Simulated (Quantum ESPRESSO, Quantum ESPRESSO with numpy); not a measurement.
# Band extrema and thermoelectric coefficients of Sr2SeO (invented, started as alpha-NaFeO2), part 2 of 2

How do electrons and holes move in Sr2SeO (invented, started as alpha-NaFeO2)? Find the band edges, their curvature and the transport coefficients against doping.

Quantum ESPRESSO 7.5; DFT PBEsol, scalar-relativistic, plane waves, GBRV ultrasoft pseudopotentials.

So far. Step 6 (Bands along a path): The path shows an indirect gap of 1.77 eV (valence top at Γ, conduction bottom at F). The least direct gap is 2.26 eV. Step 7 (Curvature at the band edges): The refined gap is 1.772 eV, 43 meV under the value on the ground-state mesh, which misses an extremum.

**8. Transport from the interpolated bands (continued)**

Rigid bands, constant relaxation time; rows that the mesh does not resolve are left out; y agrees with x. Transport, by row, the first 40 of 48 rows:

```csv
T (K),"doping (cm^-3, + holes)",mu - E_VBM (eV),S x (uV/K),S z (uV/K),sigma/tau x (1/(Ω m s)),sigma/tau z (1/(Ω m s)),kappa_e/tau x (W/(m K s)),kappa_e/tau z (W/(m K s)),S² sigma/tau x (W/(m K² s)),S² sigma/tau z (W/(m K² s)),"R_H, B along z (cm³/C)",Lorenz number (1e-8 V²/K²),conductivity mass (m_e),minority/majority carriers,mean S with tau ~ 1/DOS (uV/K)
300,-1.00e21,2.084,-33.5,-35.6,5.76e19,5.12e19,4.12e14,3.67e14,6.44e10,6.48e10,-0.00529,2.38,0.508,4.90e-37,-18.7
300,-3.00e20,1.915,-70.1,-71.8,1.91e19,1.62e19,1.29e14,1.10e14,9.36e10,8.33e10,-0.0174,2.25,0.467,1.10e-33,-44.6
300,-1.00e20,1.834,-128.8,-130.2,6.68e18,5.59e18,4.10e13,3.46e13,1.11e11,9.47e10,-0.0518,2.05,0.446,7.70e-32,-93.8
300,-3.00e19,1.782,-215.8,-217.7,2.05e18,1.70e18,1.17e13,9.77e12,9.54e10,8.05e10,-0.172,1.91,0.438,1.90e-30,-174.4
300,-1.00e19,1.748,-305.1,-307.4,6.88e17,5.68e17,3.82e12,3.17e12,6.40e10,5.37e10,-0.513,1.85,0.435,2.20e-29,-261.3
300,-3.00e18,1.714,-407,-409.3,2.07e17,1.71e17,1.13e12,9.43e11,3.43e10,2.86e10,-1.71,1.83,0.434,2.60e-28,-362.1
300,-1.00e18,1.685,-501.1,-503.5,6.90e16,5.69e16,3.77e11,3.13e11,1.73e10,1.44e10,-5.12,1.83,0.434,2.40e-27,-455.9
300,-1.00e17,1.626,-699.2,-701.6,6.90e15,5.69e15,3.77e10,3.13e10,3.38e9,2.80e9,-51.2,1.82,0.434,2.50e-25,-654
300,1.00e17,0.1606,757.4,741.6,3.72e15,1.49e15,2.17e10,7.30e9,2.13e9,8.20e8,106,1.89,0.947,2.50e-25,696
300,1.00e18,0.1009,559.1,543.3,3.72e16,1.49e16,2.17e11,7.30e10,1.16e10,4.40e9,10.6,1.9,0.947,2.40e-27,497.9
300,3.00e18,0.0722,464.8,449,1.12e17,4.46e16,6.53e11,2.19e11,2.41e10,8.99e9,3.52,1.9,0.948,2.70e-28,403.7
300,1.00e19,0.0399,362.4,346.5,3.71e17,1.48e17,2.18e12,7.30e11,4.88e10,1.77e10,1.05,1.91,0.95,2.30e-29,301.8
300,3.00e19,0.0082,271.5,255.1,1.11e18,4.36e17,6.60e12,2.19e12,8.17e10,2.84e10,0.348,1.93,0.955,2.20e-30,212.1
300,1.00e20,-0.0339,179.5,161.6,3.65e18,1.38e18,2.25e13,7.18e12,1.18e11,3.61e10,0.102,2,0.974,1.30e-31,123.7
300,3.00e20,-0.089,110.7,88.7,1.06e19,3.60e18,6.88e13,1.97e13,1.30e11,2.84e10,0.0327,2.12,1.03,5.20e-33,60.5
300,1.00e21,-0.1857,61.1,20.4,3.12e19,7.48e18,2.16e14,4.19e13,1.16e11,3.10e9,0.00971,2.26,1.21,3.70e-35,14.6
600,-1.00e21,2.076,-66.2,-69.4,5.69e19,5.08e19,7.74e14,6.94e14,2.49e11,2.45e11,-0.00531,2.27,0.513,5.90e-19,-38.6
600,-3.00e20,1.899,-127.4,-130.8,1.86e19,1.60e19,2.29e14,2.01e14,3.02e11,2.73e11,-0.0175,2.07,0.477,6.10e-17,-89.7
600,-1.00e20,1.803,-204.8,-207.9,6.42e18,5.44e18,7.37e13,6.41e13,2.69e11,2.35e11,-0.0523,1.93,0.463,1.20e-15,-161.2
600,-3.00e19,1.726,-301.7,-304.7,1.95e18,1.65e18,2.17e13,1.87e13,1.78e11,1.53e11,-0.174,1.86,0.457,1.70e-14,-255.3
600,-1.00e19,1.665,-394.3,-397.4,6.54e17,5.50e17,7.17e12,6.20e12,1.02e11,8.69e10,-0.52,1.84,0.455,1.70e-13,-347
600,-3.00e18,1.601,-497.4,-500.4,1.96e17,1.65e17,2.15e12,1.85e12,4.86e10,4.14e10,-1.73,1.83,0.454,1.90e-12,-449.7
600,-1.00e18,1.544,-591.8,-594.9,6.55e16,5.51e16,7.15e11,6.17e11,2.30e10,1.95e10,-5.2,1.83,0.454,1.80e-11,-544
600,-1.00e17,1.425,-790.1,-793.2,6.55e15,5.51e15,7.14e10,6.17e10,4.09e9,3.47e9,-52,1.83,0.454,1.80e-9,-742.3
600,1.00e17,0.3826,861,820.5,3.41e15,1.11e15,3.91e10,7.51e9,2.53e9,7.44e8,101,1.8,1.07,1.80e-9,787.9
600,1.00e18,0.2635,662.6,622.1,3.41e16,1.10e16,3.91e11,7.51e10,1.50e10,4.28e9,10.1,1.8,1.07,1.80e-11,589.5
600,3.00e18,0.2065,568.1,527.5,1.02e17,3.31e16,1.17e12,2.25e11,3.30e10,9.21e9,3.38,1.8,1.07,2.00e-12,495
600,1.00e19,0.1435,464.8,424.1,3.40e17,1.10e17,3.91e12,7.48e11,7.35e10,1.98e10,1.01,1.81,1.07,1.70e-13,391.8
600,3.00e19,0.0848,371.5,330.2,1.02e18,3.25e17,1.17e13,2.22e12,1.40e11,3.55e10,0.337,1.81,1.07,1.90e-14,298.8
600,1.00e20,0.0161,272.2,228.9,3.35e18,1.04e18,3.91e13,7.18e12,2.48e11,5.43e10,0.1,1.84,1.09,1.50e-15,200.4
600,3.00e20,-0.0575,188.7,140,9.74e18,2.74e18,1.16e14,1.96e13,3.47e11,5.38e10,0.0331,1.89,1.14,1.20e-16,119.1
600,1.00e21,-0.1671,113.6,48.1,2.94e19,6.00e18,3.69e14,4.87e13,3.80e11,1.39e10,0.00989,2.02,1.3,4.30e-18,53
900,-1.00e21,2.063,-95.9,-100.5,5.59e19,5.02e19,1.08e15,9.90e14,5.14e11,5.07e11,-0.00533,2.15,0.521,9.60e-13,-58.7
900,-3.00e20,1.871,-170.7,-175.3,1.80e19,1.57e19,3.18e14,2.85e14,5.25e11,4.82e11,-0.0176,1.98,0.49,3.80e-11,-126.5
900,-1.00e20,1.754,-254.9,-259.4,6.18e18,5.31e18,1.04e14,9.27e13,4.01e11,3.57e11,-0.0527,1.89,0.479,5.10e-10,-207.2
900,-3.00e19,1.649,-354.7,-359.1,1.87e18,1.60e18,3.09e13,2.75e13,2.36e11,2.07e11,-0.175,1.85,0.474,6.60e-9,-305.4
900,-1.00e19,1.561,-448.2,-452.6,6.26e17,5.36e17,1.03e13,9.12e12,1.26e11,1.10e11,-0.525,1.84,0.473,6.20e-8,-398.5
900,-3.00e18,1.466,-551.6,-556,1.88e17,1.61e17,3.07e12,2.73e12,5.72e10,4.97e10,-1.75,1.84,0.473,7.00e-7,-501.6
900,-1.00e18,1.381,-646.1,-650.5,6.27e16,5.36e16,1.03e12,9.11e11,2.62e10,2.27e10,-5.25,1.84,0.472,6.40e-6,-596.1
900,-1.00e17,1.202,-843.7,-848.6,6.27e15,5.37e15,1.13e11,9.36e10,4.47e9,3.86e9,-52.5,1.98,0.472,6.40e-4,-794.2
```

Mean of the diagonal. Seebeck coefficient against p-type doping:

```csv
p-type doping (cm^-3),300 K (μV/K),600 K (μV/K),900 K (μV/K)
1.0e17,752,848,897
1.0e18,554,649,704
3.0e18,460,555,610
1.0e19,357,451,506
3.0e19,266,358,412
1.0e20,174,258,310
3.0e20,103,172,220
1.0e21,47.5,91.8,130
```

The density of states has structure finer than the step of the table below, so its rows give means over 0.2 eV, whole bins alone (the curve runs from -1.5 to 3.26 eV). Peaks (eV: height): -0.68: 3.09, 2.96: 2.49.

The density of states by energy, zero at the valence-band maximum; means over each step:

```csv
energy (eV),density of states (states/eV/cell)
-1.4,5.45
-1.2,3.31
-1.0,2.00
-0.8,2.22
-0.6,2.58
-0.4,1.62
-0.2,0.989
0.0,0.139
0.2,0
0.4,0
0.6,0
0.8,0
1.0,0
1.2,0
1.4,0
1.6,0
1.8,0.110
2.0,0.376
2.2,0.580
2.4,0.830
2.6,1.16
2.8,1.94
3.0,2.15
```

Settings: bands on 12×12×12 points, 1089 star functions (5 a point), sums on 81×81×81; no shift of the gap.

The thermal density-of-states mass of electrons, 1.1 mₑ, agrees with 1.1 mₑ from the curvature and the valley count.

**9. Summary of results**

```yaml
gap: 1.772 eV, indirect
valence_band_maximum: Γ
conduction_band_minimum: F
electron_masses_m: 0.284, 0.366, 1.36
electron_valleys: 3
hole_masses_along_100_from_the_top_branch_down_m: 1.16, 0.223
hole_masses_along_001_from_the_top_branch_down_m: 1.52, 1.52
seebeck_coefficient_at_300_k_n_type_1e19_cm_minus3_x_y_z: -305, -305, -307 µV/K
seebeck_coefficient_at_300_k_p_type_1e19_cm_minus3_x_y_z: 362, 362, 346 µV/K
```

**Reading.** Sr2SeO (invented, started as alpha-NaFeO2) has an indirect gap of 1.77 eV at this level, from Γ to F, with conductivity masses of 0.43 mₑ (from the curvature) for electrons and 0.95 mₑ (thermal average) for holes. The conduction valley is strongly anisotropic: its heaviest mass is 4.8 times its lightest. The valence top is 2-fold degenerate, so holes have several branches whose masses depend on direction. At 1e20 cm⁻³ and 300 K the power factor over τ is larger for electrons, by a factor of 1.2; equal relaxation times are assumed, which favours heavy bands. Between 1e17 and 1e18 cm⁻³ the Seebeck coefficient of holes falls by 198 µV/K, the (k/e) ln 10 = 198 µV/K a decade of a non-degenerate gas. Semilocal functionals usually give gaps that are too small, and light masses that are too light along with them. Spin–orbit coupling is left out, which can shift and split bands of the heavier elements. The structure was built on a prototype and is not known to exist; its stability against other structures was not tested.

Wall times in the study that this comes from, which may hold more runs than are used here (Quantum ESPRESSO's pw.x, PBEsol, Sr2SeO, 4 atoms, cutoff 45 Ry), all on 4 MPI ranks of Arm Neoverse V2, shared host:

| run | k-mesh | dense mesh | runs | wall time |
| --- | --- | --- | --- | --- |
| SCF | 6×6×6 | – | 1 | 20 s |
| cell relaxation | 9×9×9 | – | 1 | 12 min |
| SCF | 9×9×9 | – | 1 | 77 s |
| states at fixed density | 12×12×12 | 12×12×12 | 1 | 2 min |
| bands at fixed density | – | – | 2 | 36 to 99 s each |

Each time is that of one step. Some steps read the files of earlier runs, which need not all be listed here.

[Launcher and loader lines and one remark on files are left out of these logs.]

[Logs are printed without paths, hosts, clocks, repeated set-up lines and the standing remarks that a program may print on its own settings, such as how far it seeks lower states.]

[Hosts, paths, dates, database ids (printed as entryN), source tags and the programs' standing remarks are cut or masked in the printed files.]
